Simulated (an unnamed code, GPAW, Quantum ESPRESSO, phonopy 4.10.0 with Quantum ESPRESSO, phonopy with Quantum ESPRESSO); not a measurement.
**Ba3In (Pm-3m): zone-centre modes from displaced atoms**

Is this structure of Ba3In (Pm-3m) stable at the zone centre?

Main program and level: Quantum ESPRESSO 7.5; DFT PBE, scalar-relativistic, plane waves, JTH PAW pseudopotentials (first level).

The structure was built from a prototype and need not be the compound's stable phase.

### 1. Set-up

The structure is cubic, space group Pm-3m (No. 221). Conventional cell: a = 5.910 Å, b = 5.910 Å, c = 5.910 Å, α = 90.00°, β = 90.00°, γ = 90.00°. In has 12 Ba at 4.18 Å nearest. Ba has 4 In at 4.18 Å and 8 Ba at 4.18 Å nearest. Farther neighbours are not listed.

### 2. A first look

A cheap run with smearing and empty bands tells whether the crystal has a gap, which sets the smearing width and the k meshes later on.

This step: DFT PBE, scalar-relativistic, plane waves, PAW; PAW set soft_1 (unnamed code).

Contents of input.yaml:

```yaml
crystal:
  lattice:
    - [5.90976073, 0.0, 0.0]
    - [0.0, 5.90976073, 0.0]
    - [0.0, 0.0, 5.90976073]
  atoms:
    - { symbol: In, position: [0.0, 0.0, 0.0] }
    - { symbol: Ba, position: [0.0, 0.5, 0.5] }
    - { symbol: Ba, position: [0.5, 0.0, 0.5] }
    - { symbol: Ba, position: [0.5, 0.5, 0.0] }
kpoints:
  mp_grid: { grid: [4, 4, 4] }
hamiltonian:
  xc: pbe
  pseudopotentials: { kind: paw, paw: { folder: soft_1 } }
scf:
  occupations: { method: gaussian, width: 0.1 }
output:
  forces: true
  stress: true
  eigenvalues: true
```

Started as:

```bash
dft run input.yaml --threads 2 --pin off --max-ram 5120MiB --backend cpu --events-out ev --progress --plain --runs-dir out
```

Numbers of over 12 decimals in the logs are rounded to 6 here.

The program printed:

```text
Engine: dft, aarch64-unknown-linux-gnu
Pseudopotentials: kind: paw
Pseudopotential: In, paw, valence charge 13, recommended cutoff 420 eV (normal), soft_1/In.paw
Pseudopotential: Ba, paw, valence charge 10, recommended cutoff 420 eV (normal), soft_1/Ba.paw
Functional definition: PBE
  parameter kappa = 0.804
  parameter beta = 0.066725
  exchange = pbe_x(kappa = kappa, mu = beta*pi^2/3)
  correlation = pbe_c(beta = beta)
Crystal: 4 atoms, lattice volume = 206.400 Å³
Basis set: ecut = 420 eV, 3959 PW (Γ), exchange–correlation on 80×80×80 points (8 copies of the dense FFT grid, shifted against one another)
Bands: 26, of which v1, the nominal top of the filled ones, is band 22 counted from 1 (21 counted from 0)
Symmetry: 48 space group operations
Space group: Pm-3m (ITA 221), of the structure as read, at distance tolerance 5.9e-5 Å
k-points: 10 of 64
[...]
E_smearing   = -0.036480  (= −TS)
  E_closure    = 0.000000  (closes the sum)
  Σ components = -23447.544436   (vs F -23447.544436, Δ=0.00e0)
--- Forces (eV/Å), atoms counted from 1 ---
  atom   1  In    -0.00000000    -0.00000000    -0.00000000
  atom   2  Ba     0.00000000    -0.00000000     0.00000000
  atom   3  Ba     0.00000000    -0.00000000     0.00000000
  atom   4  Ba     0.00000000    -0.00000000    -0.00000000
  max |Σ_I F_I| component: 4.39e-29 eV/Å
--- Stress (GPa, compression-positive) ---
       -1.390476      -0.000000       0.000000
        0.000000      -1.390476       0.000000
        0.000000       0.000000      -1.390476
  P = ⅓ Tr σ = -1.3905 GPa (-13.905 kbar)
--- Band table (eV; the first three rows and the last of 10) ---
  k-point 0: bands = [... 18 lower, 4.8342, 6.5329, 6.5329, 6.7747, 6.7747, 6.7747, 7.3982, 7.3982]
  k-point 1: bands = [... 18 lower, 5.0034, 5.8583, 6.5938, 6.5938, 6.9052, 6.9385, 7.5223, 7.6610]
  k-point 2: bands = [... 18 lower, 4.7088, 6.0248, 6.4386, 6.4386, 7.0799, 7.6113, 8.0617, 8.1485]
  k-point 9: bands = [... 18 lower, 6.0701, 6.0701, 6.0701, 6.6558, 6.6558, 6.6558, 8.2110, 8.4225]
[key lines of the parts left out:]
SCF converged after 9 iterations
Free energy (F): -23447.544436 eV
Fermi energy:    6.521653 eV
```

Elapsed: 3.3 s, on 2 threads of Arm Neoverse V1, shared host; peak memory 0.44 GiB.

Numbers from this step:

| Item | Value |
| --- | --- |
| pressure | -1.390 GPa |
| volume per atom | 51.60 Å³ |
| gap on the k-mesh | 0 eV |

No gap opens on this mesh, so smearing is kept; the start stands at -1.4 GPa.

### 3. Relaxing the cell, Quantum ESPRESSO PBE

A level has its own equilibrium cell, which is sought here; levels that aren't relaxed below take the first one's cell. Plane waves with JTH PAW potentials: the basis doesn't move with the atoms and converges with the cutoff.

This step: DFT PBE, scalar-relativistic, plane waves, JTH PAW pseudopotentials (Quantum ESPRESSO 7.5).

Contents of relax.py:

```python
import os
import numpy as np
from ase.io import read, write
from ase.calculators.espresso import Espresso, EspressoProfile
from ase.constraints import FixSymmetry
from ase.optimize import BFGS
from ase.filters import FrechetCellFilter

def calculator(label):
    return Espresso(profile=EspressoProfile(command='mpirun -n 2 pw.x -nk 2', pseudo_dir=os.path.abspath('pseudo')), directory=label,
                    pseudopotentials={'In': 'In.upf', 'Ba': 'Ba.upf'}, kpts=(8, 8, 8),
                    input_data=dict(ecutwfc=54.0, ecutrho=270.0, occupations='smearing', smearing='fd', degauss=0.00735, conv_thr=1e-10,
                                    mixing_beta=0.7, electron_maxstep=200, tprnfor=True, tstress=True))

atoms = read('POSCAR')
atoms.set_constraint(FixSymmetry(atoms, symprec=1e-3))
atoms.calc = calculator('relax')
opt = BFGS(FrechetCellFilter(atoms), trajectory='relax.traj')
if not opt.run(fmax=0.002, steps=80):
    raise RuntimeError('relaxation not converged')
print('cell', atoms.cell.cellpar().round(4), 'volume per atom', round(atoms.get_volume() / len(atoms), 4))
```

Contents of POSCAR:

```
In Ba
 1.0000000000000000
     5.9097607300000004    0.0000000000000000    0.0000000000000000
     0.0000000000000000    5.9097607300000004    0.0000000000000000
     0.0000000000000000    0.0000000000000000    5.9097607300000004
 In  Ba 
   1   3
Direct
  0.0000000000000000  0.0000000000000000  0.0000000000000000
  0.0000000000000000  0.5000000000000000  0.5000000000000000
  0.5000000000000000  0.0000000000000000  0.5000000000000000
  0.5000000000000000  0.5000000000000000  0.0000000000000000
```

Started as:

```bash
python relax.py
```

The program printed:

```text
[clock times left out]
Step          Energy          fmax
BFGS:    0   -23392.927464        0.413174
BFGS:    1   -23392.934070        0.399133
BFGS:    2   -23393.007781        0.058934
BFGS:    3   -23393.011658        0.007651
BFGS:    4   -23393.011460        0.000127
cell [ 5.6857  5.6857  5.6857 90.     90.     90.    ] volume per atom 45.9516
```

The steps of the relaxation:

```
step  energy less that of the first step (eV)  volume (Å³)
   1                                   0.0000       206.40
   2                                  -0.0066       205.49
   3                                  -0.0803       181.19
   4                                  -0.0842       184.15
   5                                  -0.0840       183.81
```

```
conventional cell, symmetrised  before  after   change
                         a (Å)   5.910  5.686   -3.8 %
                         b (Å)   5.910  5.686   -3.8 %
                         c (Å)   5.910  5.686   -3.8 %
              volume (Å³/atom)   51.60  45.95  -10.9 %
```

The relaxed structure:

```
CELL_PARAMETERS angstrom
5.68574 0.00000 0.00000
0.00000 5.68574 0.00000
0.00000 0.00000 5.68574
ATOMIC_POSITIONS crystal
In 0.00000 0.00000 0.00000
Ba 0.00000 0.50000 0.50000
Ba 0.50000 0.00000 0.50000
Ba 0.50000 0.50000 0.00000
```

Worked out from the results:

| Property | Result |
| --- | --- |
| volume per atom | 45.95 Å³ |

The cutoff is raised for this step, since the stress converges more slowly than the forces and a low one would shrink the cell.

### 4. Forces on displaced atoms, Quantum ESPRESSO PBE (own cell)

At the zone centre all cells move alike, so single atoms of the unit cell are moved, by 0.03 Å along the few directions that symmetry leaves unlike.

Contents of forces.py:

```python
import os
import numpy as np
from ase.io import read, write
from ase.calculators.espresso import Espresso, EspressoProfile
from glob import glob

def calculator(label):
    return Espresso(profile=EspressoProfile(command='mpirun -n 2 pw.x -nk 2', pseudo_dir=os.path.abspath('pseudo')), directory=label,
                    pseudopotentials={'In': 'In.upf', 'Ba': 'Ba.upf'}, kpts=(8, 8, 8),
                    input_data=dict(ecutwfc=40.0, ecutrho=200.0, occupations='smearing', smearing='fd', degauss=0.00735, conv_thr=1e-10,
                                    mixing_beta=0.7, electron_maxstep=200, tprnfor=True, tstress=False))

forces = []
for name in sorted(glob('POSCAR-*')):
    atoms = read(name, format='vasp')
    atoms.calc = calculator(name.replace('POSCAR', 'disp'))
    forces.append(atoms.get_forces())
    print(name, 'energy', round(atoms.get_potential_energy(), 6), 'eV  largest force', round(float(abs(forces[-1]).max()), 5), 'eV/A', flush=True)
np.save('forces.npy', np.array(forces))
```

Contents of POSCAR:

```
In Ba
 1.0000000000000000
     5.6857392999999972    0.0000000000000000    0.0000000000000000
     0.0000000000000000    5.6857392999999972    0.0000000000000000
     0.0000000000000000    0.0000000000000000    5.6857392999999972
 In  Ba 
   1   3
Direct
  0.0000000000000000  0.0000000000000000  0.0000000000000000
  0.0000000000000000  0.4999999999999999  0.4999999999999999
  0.4999999999999999  0.0000000000000000  0.4999999999999999
  0.4999999999999999  0.4999999999999999  0.0000000000000000
```

Contents of displace.py:

```python
import phonopy
from phonopy.interface.calculator import read_crystal_structure, write_supercells_with_displacements

cell, info = read_crystal_structure('POSCAR', interface_mode='vasp')
ph = phonopy.Phonopy(cell, supercell_matrix=[1, 1, 1], primitive_matrix='P')
ph.generate_displacements(distance=0.03)
write_supercells_with_displacements('vasp', ph.supercell, ph.supercells_with_displacements)
ph.save('phonopy_disp.yaml')
print(len(ph.supercells_with_displacements), 'displaced supercells of', len(ph.supercell), 'atoms')
```

Started as:

```bash
python displace.py
python forces.py
```

The program printed:

```text
POSCAR-001 energy -23392.984764 eV  largest force 0.01817 eV/A
POSCAR-002 energy -23392.984213 eV  largest force 0.06045 eV/A
```

The largest force components lie between 0.018 and 0.060 eV/Å. The forces are taken at 40 Ry, well under the cutoff of the relaxation, so they carry a larger basis error.

### 5. Force constants by phonopy, Quantum ESPRESSO PBE (own cell)

Forces over shifts give the constants, symmetry fills in the rest, and the drift of the forces is removed so that the acoustic modes vanish at Γ.

Contents of phonons.py:

```python
import numpy as np
import phonopy

ph = phonopy.load('phonopy_disp.yaml', produce_fc=False, is_nac=False)
f = np.load('forces.npy')
ph.forces = f - f.mean(axis=1, keepdims=True)
ph.produce_force_constants()
ph.symmetrize_force_constants()
ph.run_qpoints([[0, 0, 0]])
print('THz', np.round(ph.qpoints.frequencies[0], 3))
ph.set_irreps([0, 0, 0], degeneracy_tolerance=0.05)
ph.show_irreps()
```

Started as:

```bash
python phonons.py
```

The program printed:

```text
THz [-0.     0.     0.     0.6    0.6    0.6    1.278  1.278  1.278  2.686
  2.686  2.686]

-------------------------------
  Irreducible representations
-------------------------------
q-point: [0. 0. 0.]
Point group: m-3m
Point group at q-point: m-3m

Original rotation matrices:

     1         2         3         4         5         6
 --------  --------  --------  --------  --------  --------
  1  0  0  -1  0  0   0 -1  0   0  1  0  -1  0  0   1  0  0
  0  1  0   0 -1  0   1  0  0  -1  0  0   0 -1  0   0  1  0
  0  0  1   0  0 -1   0  0  1   0  0 -1   0  0  1   0  0 -1

     7         8         9        10        11        12
 --------  --------  --------  --------  --------  --------
  0  1  0   0 -1  0   1  0  0  -1  0  0   0 -1  0   0  1  0
 -1  0  0   1  0  0   0 -1  0   0  1  0  -1  0  0   1  0  0
  0  0  1   0  0 -1   0  0 -1   0  0  1   0  0 -1   0  0  1

    13        14        15        16        17        18
 --------  --------  --------  --------  --------  --------
 -1  0  0   1  0  0   0  1  0   0 -1  0   0  0  1   0  0 -1
  0  1  0   0 -1  0   1  0  0  -1  0  0   1  0  0  -1  0  0
  0  0 -1   0  0  1   0  0 -1   0  0  1   0  1  0   0 -1  0

    19        20        21        22        23        24
 --------  --------  --------  --------  --------  --------
  0  0  1   0  0 -1   0  0  1   0  0 -1   0  0  1   0  0 -1
  0 -1  0   0  1  0  -1  0  0   1  0  0   0  1  0   0 -1  0
  1  0  0  -1  0  0   0 -1  0   0  1  0  -1  0  0   1  0  0

    25        26        27        28        29        30
 --------  --------  --------  --------  --------  --------
  0  0 -1   0  0  1   0  0 -1   0  0  1   0  0 -1   0  0  1
  1  0  0  -1  0  0   0 -1  0   0  1  0  -1  0  0   1  0  0
  0 -1  0   0  1  0  -1  0  0   1  0  0   0  1  0   0 -1  0

    31        32        33        34        35        36
 --------  --------  --------  --------  --------  --------
  0  0 -1   0  0  1   0  1  0   0 -1  0   1  0  0  -1  0  0
[...]
37        38        39        40        41        42
 --------  --------  --------  --------  --------  --------
[...]
43        44        45        46        47        48
 --------  --------  --------  --------  --------  --------
[...]
Transformation matrix:

 1.000  0.000  0.000
 0.000  1.000  0.000
 0.000  0.000  1.000

Rotation matrices after transformation matrix:

     E         i        C4        S4       C4^2       sgh
 --------  --------  --------  --------  --------  --------
[...]
C4        S4       C4^2       sgh       C2        sgd
 --------  --------  --------  --------  --------  --------
[...]
C4^2       sgh       C2        sgd       C3        S6
 --------  --------  --------  --------  --------  --------
[...]
C2        sgd       C3        S6        C4        S4
 --------  --------  --------  --------  --------  --------
[...]
C3        S6        C2        sgd       C3        S6
 --------  --------  --------  --------  --------  --------
[...]
C4        S4        C3        S6        C4        S4
 --------  --------  --------  --------  --------  --------
[...]
0  1  0   0 -1  0   0  0  1   0  0 -1   0  0  1   0  0 -1
  1  0  0  -1  0  0   1  0  0  -1  0  0   0 -1  0   0  1  0

    C3        S6        C2        sgd       C3        S6
 --------  --------  --------  --------  --------  --------
  0 -1  0   0  1  0  -1  0  0   1  0  0   0 -1  0   0  1  0
  0  0  1   0  0 -1   0  0  1   0  0 -1   0  0 -1   0  0  1
 -1  0  0   1  0  0   0  1  0   0 -1  0   1  0  0  -1  0  0

    C2        sgd       C3        S6        C4        S4
 --------  --------  --------  --------  --------  --------
 -1  0  0   1  0  0   0  1  0   0 -1  0   1  0  0  -1  0  0
  0  0 -1   0  0  1   0  0 -1   0  0  1   0  0 -1   0  0  1
  0 -1  0   0  1  0  -1  0  0   1  0  0   0  1  0   0 -1  0

Character table:

  1 (  -0.000): T1u
    ( 3,   0.0) ( 3, 180.0) ( 1,   0.0) ( 1, 180.0) ( 1, 180.0) ( 1,   0.0)
    ( 1,   0.0) ( 1, 180.0) ( 1, 180.0) ( 1,   0.0) ( 1, 180.0) ( 1,   0.0)
    ( 1, 180.0) ( 1,   0.0) ( 1, 180.0) ( 1,   0.0) ( 0,   0.0) ( 0,   0.0)
    ( 1, 180.0) ( 1,   0.0) ( 0,   0.0) ( 0,   0.0) ( 1,   0.0) ( 1, 180.0)
    ( 0,   0.0) ( 0,   0.0) ( 1, 180.0) ( 1,   0.0) ( 0,   0.0) ( 0,   0.0)
    ( 1,   0.0) ( 1, 180.0) ( 0,   0.0) ( 0,   0.0) ( 1,   0.0) ( 1, 180.0)
    ( 0,   0.0) ( 0,   0.0) ( 1, 180.0) ( 1,   0.0) ( 0,   0.0) ( 0,   0.0)
    ( 1, 180.0) ( 1,   0.0) ( 0,   0.0) ( 0,   0.0) ( 1,   0.0) ( 1, 180.0)

  4 (   0.600): T2u
    ( 3,   0.0) ( 3, 180.0) ( 1, 180.0) ( 1,   0.0) ( 1, 180.0) ( 1,   0.0)
    ( 1, 180.0) ( 1,   0.0) ( 1, 180.0) ( 1,   0.0) ( 1,   0.0) ( 1, 180.0)
    ( 1, 180.0) ( 1,   0.0) ( 1,   0.0) ( 1, 180.0) ( 0,   0.0) ( 0,   0.0)
    ( 1,   0.0) ( 1, 180.0) ( 0,   0.0) ( 0,   0.0) ( 1, 180.0) ( 1,   0.0)
    ( 0,   0.0) ( 0,   0.0) ( 1,   0.0) ( 1, 180.0) ( 0,   0.0) ( 0,   0.0)
    ( 1, 180.0) ( 1,   0.0) ( 0,   0.0) ( 0,   0.0) ( 1, 180.0) ( 1,   0.0)
    ( 0,   0.0) ( 0,   0.0) ( 1,   0.0) ( 1, 180.0) ( 0,   0.0) ( 0,   0.0)
    ( 1,   0.0) ( 1, 180.0) ( 0,   0.0) ( 0,   0.0) ( 1, 180.0) ( 1,   0.0)

  7 (   1.278): T1u
[...]
10 (   2.686): T1u
    ( 3,   0.0) ( 3, 180.0) ( 1,   0.0) ( 1, 180.0) ( 1, 180.0) ( 1,   0.0)
    ( 1,   0.0) ( 1, 180.0) ( 1, 180.0) ( 1,   0.0) ( 1, 180.0) ( 1,   0.0)
    ( 1, 180.0) ( 1,   0.0) ( 1, 180.0) ( 1,   0.0) ( 0,   0.0) ( 0,   0.0)
    ( 1, 180.0) ( 1,   0.0) ( 0,   0.0) ( 0,   0.0) ( 1,   0.0) ( 1, 180.0)
    ( 0,   0.0) ( 0,   0.0) ( 1, 180.0) ( 1,   0.0) ( 0,   0.0) ( 0,   0.0)
    ( 1,   0.0) ( 1, 180.0) ( 0,   0.0) ( 0,   0.0) ( 1,   0.0) ( 1, 180.0)
    ( 0,   0.0) ( 0,   0.0) ( 1, 180.0) ( 1,   0.0) ( 0,   0.0) ( 0,   0.0)
    ( 1, 180.0) ( 1,   0.0) ( 0,   0.0) ( 0,   0.0) ( 1,   0.0) ( 1, 180.0)
```

Worked out from the results:

```yaml
highest_optical_zone_centre_mode_no_lo_to_term: 89.59 cm⁻¹
lowest_optical_zone_centre_mode: 20 cm⁻¹
```

No LO-TO term; unit eigenvectors of the mass-weighted matrix. The modes at Γ (shares of kinetic energy by element, %):

```
mode  frequency (cm⁻¹)  symmetry  In %  Ba %
   1               0.0       T1u    22    78
   2               0.0       T1u    22    78
   3               0.0       T1u    22    78
   4              20.0       T2u     0   100
   5              20.0       T2u     0   100
   6              20.0       T2u     0   100
   7              42.6       T1u    78    22
   8              42.6       T1u    78    22
   9              42.6       T1u    78    22
  10              89.6       T1u     0   100
  11              89.6       T1u     0   100
  12              89.6       T1u     0   100
```

Displacements in mode 4 (20.0 cm⁻¹), the largest set to 1:
```
In1  0.00  0.00  0.00
Ba2  0.00 -0.02  0.00
Ba3  1.00  0.00  0.00
Ba4 -1.00  0.02  0.00
```

Displacements in mode 11 (89.6 cm⁻¹), the largest set to 1:
```
In1 -0.08  0.00  0.00
Ba2  1.00  0.00  0.00
Ba3 -0.47  0.00  0.00
Ba4 -0.47  0.00  0.00
```

The lowest optical mode at Γ lies at 20 cm⁻¹.

### 6. Displaced cells, GPAW PBE dzp

Atomic orbitals (dzp) on a grid make a smaller and less complete basis than plane waves.

This step: DFT PBE, scalar-relativistic, numerical atomic orbitals (dzp), GPAW PAW setups (GPAW 26.7.0).

Contents of forces.py:

```python
import os
import numpy as np
from ase.io import read, write
from gpaw import GPAW, FermiDirac
from glob import glob
from ase.parallel import parprint, world

def calculator(label):
    return GPAW(mode='lcao', basis='dzp', h=0.14, xc='PBE', kpts={'size': (8, 8, 8), 'gamma': True},
                occupations=FermiDirac(0.1), convergence={'density': 1e-7}, maxiter=200, txt=label + '.txt')

forces = []
for name in sorted(glob('POSCAR-*')):
    atoms = read(name, format='vasp')
    atoms.calc = calculator(name.replace('POSCAR', 'disp'))
    forces.append(atoms.get_forces())
    parprint(name, 'energy', round(atoms.get_potential_energy(), 6), 'eV  largest force', round(float(abs(forces[-1]).max()), 5), 'eV/A', flush=True)
if world.rank == 0:
    np.save('forces.npy', np.array(forces))
```

POSCAR is that of step 4.

displace.py is that of step 4.

Started as:

```bash
python displace.py
mpirun -n 2 gpaw python forces.py
```

The program printed:

```text

```

Hardware: 2 MPI ranks.

The run was cut off at its time limit.

The time allotted to this level ran out, so this level gives no phonons.

### 7. Summary of results

| Property | Result |
| --- | --- |
| space group after relaxation | Pm-3m |
| highest optical zone-centre mode (no LO-TO term) (first level) | 89.6 cm⁻¹ |

In words: With Quantum ESPRESSO PBE the optical modes of Ba3In at the zone centre run from 20 to 90 cm⁻¹, so it is stable at Γ. No phonons were obtained from GPAW PBE dzp. These are harmonic frequencies at zero temperature: anharmonic shifts and linewidths and thermal expansion are left out. Spin-orbit coupling is left out, which can matter for the heavy elements here. In a metal the frequencies hang on the k mesh and the smearing, most of all near Kohn anomalies. The runs are without spin polarisation, although the cell has an odd electron count or an open d or f shell, so a magnetic state was not tested. The structure is a hypothetical one, built on a prototype.

[Host names and launcher messages were left out of these logs when they were recorded.]

[Logs are printed without paths, hosts, clocks, repeated set-up lines and the standing remarks that a program may print on its own settings, such as how far it seeks lower states.]

[Hosts, paths, dates, database ids (printed as entryN), source tags and the programs' standing remarks are cut or masked in the printed files.]
